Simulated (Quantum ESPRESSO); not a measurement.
# F-CC-F chair, 1 layer: a series in biaxial strain, part 2 of 6

Wanted: a table for F-CC-F chair, 1 layer against biaxial strain, and what can be fitted to it.

Quantum ESPRESSO 7.5; plane-wave DFT, PBE, GBRV ultrasoft pseudopotentials.

So far. Step 2 (Variable-cell relaxation of the reference):  The last row is no step: it is a fresh SCF in the final cell with a new plane-wave basis, -1 meV from the row before.

### 3. Relaxing the ions, -4 %

File m0.relax.in:

```
&control
  prefix = 'm0.relax'
  outdir = './out'
  pseudo_dir = './pseudo'
  nstep = 40
  forc_conv_thr = 0.0003
  calculation = 'relax'
  tstress = .true.
/
&system
  ibrav = 0
  nat = 4
  ntyp = 2
  ecutwfc = 50
  ecutrho = 250
  occupations = 'smearing'
  smearing = 'fd'
  degauss = 0.002
/
&electrons
  conv_thr = 1e-09
  mixing_beta = 0.4
  electron_maxstep = 120
  mixing_mode = 'plain'
/
&ions
/
ATOMIC_SPECIES
  F   18.9984  f_pbe_v1.4.uspp.F.UPF
  C   12.0110  c_pbe_v1.2.uspp.F.UPF
CELL_PARAMETERS angstrom
  2.50122835200000 0.00000000000000 0.00000000000000
  -1.25061417600000 2.16612729312000 0.00000000000000
  0.00000000000000 0.00000000000000 18.16666666700000
ATOMIC_POSITIONS crystal
  F   0.666666666700 0.333333333300 0.410582410800
  C   0.666666666700 0.333333333300 0.486538502600
  C   0.333333333300 0.666666666700 0.513461497400
  F   0.333333333300 0.666666666700 0.589417589200
K_POINTS automatic
  12 12 1 0 0 0
```

The run is started by

```console
$ OMP_NUM_THREADS=1 mpirun -n 4 pw.x -nk 4 -in m0.relax.in > m0.relax.out
```

What it wrote:

```text
[banner, memory and clock lines left out]
Program PWSCF v.7.5 starts
[citation notice left out]

[...]
Message from routine setup:
[...]
bravais-lattice index     =            0
     lattice parameter (alat)  =       4.7266  a.u.
     unit-cell volume          =     664.2157 (a.u.)^3
     number of atoms/cell      =            4
     number of atomic types    =            2
     number of electrons       =        22.00
     number of Kohn-Sham states=           15
     kinetic-energy cutoff     =      50.0000  Ry
     charge density cutoff     =     250.0000  Ry
     scf convergence threshold =      1.0E-09
     mixing beta               =       0.4000
     number of iterations used =            8  plain     mixing
     energy convergence thresh.=      1.0E-04
     force convergence thresh. =      3.0E-04
     Exchange-correlation= SLA  PW   PBE  PBE
                           (   1   4   3   4   0   0   0)
     nstep                     =           40

[...]
PseudoPot. # 1 for F  read from file:
     ./pseudo/f_pbe_v1.4.uspp.F.UPF
     Pseudo is Ultrasoft, Zval =  7.0
     Generated by new atomic code, or converted to UPF format
     Using radial grid of  799 points,  4 beta functions with:
                l(1) =   0
                l(2) =   0
                l(3) =   1
                l(4) =   1
     Q(r) pseudized with  8 coefficients,  rinner =    0.950   0.950   0.950

     PseudoPot. # 2 for C  read from file:
     ./pseudo/c_pbe_v1.2.uspp.F.UPF
     Pseudo is Ultrasoft + core correction, Zval =  4.0
     Generated by new atomic code, or converted to UPF format
     Using radial grid of  721 points,  4 beta functions with:
                l(1) =   0
                l(2) =   0
                l(3) =   1
                l(4) =   1
     Q(r) pseudized with  8 coefficients,  rinner =    1.100   1.100   1.100

     atomic species   valence    mass     pseudopotential
     F                 7.00    18.99840     F ( 1.00)
     C                 4.00    12.01100     C ( 1.00)

     12 Sym. Ops., with inversion, found

[...]
number of k points=    19  Fermi-Dirac smearing, width (Ry)=  0.0020
[...]
Dense  grid:    44291 G-vectors     FFT dimensions: (  24,  24, 180)

     Smooth grid:    31907 G-vectors     FFT dimensions: (  24,  24, 160)

     Initial potential from superposition of free atoms

     starting charge      21.9999, renormalised to      22.0000

     negative rho (up, down):  1.961E-04 0.000E+00
     Starting wfcs are   16 randomized atomic wfcs

     per-process dynamical memory:    33.0 Mb

     Self-consistent Calculation

     iteration #  1     ecut=    50.00 Ry     beta= 0.40
     Davidson diagonalization with overlap
     ethr =  1.00E-02,  avg # of iterations =  3.9

     Threshold (ethr) on eigenvalues was too large:
     Diagonalizing with lowered threshold

     Davidson diagonalization with overlap
     ethr =  9.90E-04,  avg # of iterations =  1.2

     negative rho (up, down):  1.357E-04 0.000E+00

     total energy              =    -120.11246076 Ry
     estimated scf accuracy    <       0.21660797 Ry

     iteration #  2     ecut=    50.00 Ry     beta= 0.40
[...]
negative rho (up, down):  1.100E-04 0.000E+00

[...]
total energy              =    -120.11649514 Ry
     estimated scf accuracy    <       0.04800065 Ry

     iteration #  3     ecut=    50.00 Ry     beta= 0.40
[...]
negative rho (up, down):  1.219E-04 0.000E+00

[...]
total energy              =    -120.11796298 Ry
     estimated scf accuracy    <       0.00870467 Ry

     iteration #  4     ecut=    50.00 Ry     beta= 0.40
[...]
negative rho (up, down):  1.136E-04 0.000E+00

[...]
total energy              =    -120.11867036 Ry
     estimated scf accuracy    <       0.00040888 Ry

     iteration #  5     ecut=    50.00 Ry     beta= 0.40
[...]
negative rho (up, down):  9.598E-05 0.000E+00

[...]
total energy              =    -120.11871189 Ry
     estimated scf accuracy    <       0.00002355 Ry

     iteration #  6     ecut=    50.00 Ry     beta= 0.40
[...]
negative rho (up, down):  8.937E-05 0.000E+00

[...]
total energy              =    -120.11871847 Ry
     estimated scf accuracy    <       0.00000933 Ry

     iteration #  7     ecut=    50.00 Ry     beta= 0.40
[...]
negative rho (up, down):  8.641E-05 0.000E+00

[...]
total energy              =    -120.11871998 Ry
     estimated scf accuracy    <       0.00000018 Ry

     iteration #  8     ecut=    50.00 Ry     beta= 0.40
[...]
negative rho (up, down):  8.518E-05 0.000E+00

[...]
total energy              =    -120.11872004 Ry
     estimated scf accuracy    <       0.00000007 Ry

     iteration #  9     ecut=    50.00 Ry     beta= 0.40
[...]
negative rho (up, down):  8.437E-05 0.000E+00

[...]
End of self-consistent calculation

          k = 0.0000 0.0000 0.0000 (  3989 PWs)   bands (ev):

   -29.3410 -28.7425 -20.6512 -12.7419  -9.5531  -7.4523  -7.4523  -6.2298
    -6.2298  -3.4536  -3.4536  -0.4958   3.8707   4.2063   4.4030

          k = 0.0000 0.0962 0.0000 (  3981 PWs)   bands (ev):

   -29.2624 -28.6845 -20.5368 -12.6661  -9.5956  -8.0020  -7.6337  -6.4005
    -6.2633  -3.9285  -3.6341  -0.1277   4.0711   4.3841   4.5493

[...]
the Fermi energy is    -1.7679 ev

!    total energy              =    -120.11872005 Ry
     estimated scf accuracy    <          5.7E-10 Ry
     smearing contrib. (-TS)   =       0.00000000 Ry
     internal energy E=F+TS    =    -120.11872005 Ry

     The total energy is F=E-TS. E is the sum of the following terms:
     one-electron contribution =   -1019.29530777 Ry
     hartree contribution      =     515.70647636 Ry
     xc contribution           =     -26.01576889 Ry
     ewald contribution        =     409.48588025 Ry

     convergence has been achieved in   9 iterations

     negative rho (up, down):  8.437E-05 0.000E+00

     Forces acting on atoms (cartesian axes, Ry/au):

     atom    1 type  1   force =     0.00000000    0.00000000   -0.00299854
[...]
0.00000000   0.00048670  -0.00000000            0.00       71.60       -0.00
   0.00000000  -0.00000000   0.00002661            0.00       -0.00        3.92

     Energy error            =      5.8E-05 Ry
     Gradient error          =      3.4E-03 Ry/Bohr

     number of scf cycles    =   2
     number of bfgs steps    =   1

     energy             old  =    -120.1187200536 Ry
     energy             new  =    -120.1187779951 Ry

     CASE: energy            _new < energy            _old

     new trust radius        =       0.0035177562 bohr
     new conv_thr            =            1.0E-11 Ry

ATOMIC_POSITIONS (crystal)
F                0.6666666667        0.3333333333        0.4103925975
C                0.6666666667        0.3333333333        0.4863397552
C                0.3333333333        0.6666666667        0.5136602448
F                0.3333333333        0.6666666667        0.5896074025

[...]
NEW-OLD atomic charge density approx. for the potential

     negative rho (up, down):  8.205E-05 0.000E+00

     per-process dynamical memory:    38.0 Mb

     Self-consistent Calculation

     iteration #  1     ecut=    50.00 Ry     beta= 0.40
     Davidson diagonalization with overlap
     ethr =  1.00E-06,  avg # of iterations =  3.0

     Threshold (ethr) on eigenvalues was too large:
     Diagonalizing with lowered threshold

     Davidson diagonalization with overlap
     ethr =  3.33E-08,  avg # of iterations =  2.3

     negative rho (up, down):  8.251E-05 0.000E+00

     total energy              =    -120.11879322 Ry
     estimated scf accuracy    <       0.00000783 Ry

[...]
iteration #  8     ecut=    50.00 Ry     beta= 0.40
[...]
negative rho (up, down):  8.324E-05 0.000E+00

[...]
End of self-consistent calculation

[...]
the Fermi energy is    -1.7592 ev

!    total energy              =    -120.11879368 Ry
     estimated scf accuracy    <          4.9E-13 Ry
     smearing contrib. (-TS)   =       0.00000000 Ry
     internal energy E=F+TS    =    -120.11879368 Ry

     The total energy is F=E-TS. E is the sum of the following terms:
     one-electron contribution =   -1017.90824346 Ry
     hartree contribution      =     515.01955697 Ry
     xc contribution           =     -26.00986244 Ry
     ewald contribution        =     408.77975526 Ry

     convergence has been achieved in   8 iterations

     negative rho (up, down):  8.324E-05 0.000E+00

     Forces acting on atoms (cartesian axes, Ry/au):

     atom    1 type  1   force =     0.00000000    0.00000000   -0.00030243
     atom    2 type  2   force =     0.00000000   -0.00000000    0.00008957
     atom    3 type  2   force =     0.00000000    0.00000000   -0.00008957
     atom    4 type  1   force =    -0.00000000   -0.00000000    0.00030243

     Total force =     0.000446     Total SCF correction =     0.000004

     Computing stress (Cartesian axis) and pressure

     negative rho (up, down):  8.324E-05 0.000E+00
          total   stress  (Ry/bohr**3)                   (kbar)     P=       47.82
   0.00048689  -0.00000000   0.00000000           71.62       -0.00        0.00
  -0.00000000   0.00048689   0.00000000           -0.00       71.62        0.00
   0.00000000   0.00000000   0.00000138            0.00        0.00        0.20

     Energy error            =      1.6E-05 Ry
     Gradient error          =      3.0E-04 Ry/Bohr

     number of scf cycles    =   3
     number of bfgs steps    =   2

     energy             old  =    -120.1187779951 Ry
     energy             new  =    -120.1187936773 Ry

     CASE: energy            _new < energy            _old

     new trust radius        =       0.0003986580 bohr
     new conv_thr            =            1.0E-11 Ry

ATOMIC_POSITIONS (crystal)
F                0.6666666667        0.3333333333        0.4103809850
C                0.6666666667        0.3333333333        0.4863386794
C                0.3333333333        0.6666666667        0.5136613206
F                0.3333333333        0.6666666667        0.5896190150

[...]
NEW-OLD atomic charge density approx. for the potential

     negative rho (up, down):  8.320E-05 0.000E+00

     per-process dynamical memory:    38.0 Mb

     Self-consistent Calculation

     iteration #  1     ecut=    50.00 Ry     beta= 0.40
     Davidson diagonalization with overlap
     ethr =  1.00E-06,  avg # of iterations =  2.0

     Threshold (ethr) on eigenvalues was too large:
     Diagonalizing with lowered threshold

     Davidson diagonalization with overlap
     ethr =  3.94E-10,  avg # of iterations =  2.1

     negative rho (up, down):  8.320E-05 0.000E+00

     total energy              =    -120.11879379 Ry
     estimated scf accuracy    <       0.00000009 Ry

[...]
iteration #  6     ecut=    50.00 Ry     beta= 0.40
[...]
negative rho (up, down):  8.319E-05 0.000E+00

[...]
End of self-consistent calculation

          k = 0.0000 0.0000 0.0000 (  3989 PWs)   bands (ev):

   -29.3248 -28.7383 -20.6329 -12.7401  -9.5719  -7.4199  -7.4199  -6.2290
    -6.2290  -3.4189  -3.4189  -0.4724   3.8697   4.2082   4.4172

          k = 0.0000 0.0962 0.0000 (  3981 PWs)   bands (ev):

   -29.2465 -28.6804 -20.5177 -12.6644  -9.6127  -7.9655  -7.5986  -6.4011
    -6.2627  -3.9007  -3.6023  -0.1051   4.0705   4.3889   4.5586

[...]
the Fermi energy is    -1.7591 ev

!    total energy              =    -120.11879380 Ry
     estimated scf accuracy    <          1.5E-12 Ry
     smearing contrib. (-TS)   =       0.00000000 Ry
     internal energy E=F+TS    =    -120.11879380 Ry

     The total energy is F=E-TS. E is the sum of the following terms:
     one-electron contribution =   -1017.82586330 Ry
     hartree contribution      =     514.97846196 Ry
     xc contribution           =     -26.00940394 Ry
     ewald contribution        =     408.73801149 Ry

     convergence has been achieved in   6 iterations

     negative rho (up, down):  8.319E-05 0.000E+00

     Forces acting on atoms (cartesian axes, Ry/au):

     atom    1 type  1   force =    -0.00000000   -0.00000000   -0.00000184
     atom    2 type  2   force =     0.00000000   -0.00000000   -0.00000021
     atom    3 type  2   force =     0.00000000   -0.00000000    0.00000021
     atom    4 type  1   force =    -0.00000000   -0.00000000    0.00000184

     Total force =     0.000003     Total SCF correction =     0.000006
     SCF correction compared to forces is large: reduce conv_thr to get better values

     Computing stress (Cartesian axis) and pressure

     negative rho (up, down):  8.319E-05 0.000E+00
          total   stress  (Ry/bohr**3)                   (kbar)     P=       47.68
   0.00048684   0.00000000   0.00000000           71.62        0.00        0.00
   0.00000000   0.00048684  -0.00000000            0.00       71.62       -0.00
   0.00000000  -0.00000000  -0.00000129            0.00       -0.00       -0.19

     Energy error            =      1.2E-07 Ry
     Gradient error          =      1.8E-06 Ry/Bohr

     bfgs converged in   4 scf cycles and   3 bfgs steps
     (criteria: energy <  1.0E-04 Ry, force <  3.0E-04 Ry/Bohr)

     End of BFGS Geometry Optimization

     Final energy             =    -120.1187937969 Ry

     File ./out/m0.relax.bfgs deleted, as requested
Begin final coordinates

ATOMIC_POSITIONS (crystal)
F                0.6666666667        0.3333333333        0.4103809850
C                0.6666666667        0.3333333333        0.4863386794
C                0.3333333333        0.6666666667        0.5136613206
F                0.3333333333        0.6666666667        0.5896190150
End final coordinates

[...]
```

It took 18 s on 4 MPI ranks of Arm Neoverse V1, shared host; peak memory 0.34 GiB.

Relaxation path:

| step | energy less that of the first step (eV) | largest force (eV/Å) |
| --- | --- | --- |
| 1 | 0.0000 | 0.1987 |
| 2 | -0.0008 | 0.0879 |
| 3 | -0.0010 | 0.0078 |
| 4 | -0.0010 | 0.0000 |

This step gave:

- free energy: -1634.2994 eV
- Fermi energy: -1.759 eV

(Continued in part 3 of 6.)

[Logs are printed without paths, hosts, clocks, repeated set-up lines and the standing remarks that a program may print on its own settings, such as how far it seeks lower states.]

[Hosts, paths, dates, database ids (printed as entryN), source tags and the programs' standing remarks are cut or masked in the printed files.]

[Maps of the electrostatic potential energy from the unnamed code leave out the sawtooth potential of an applied field or a dipole correction, so their vacuum need not be flat; planar profiles and work functions include it.]
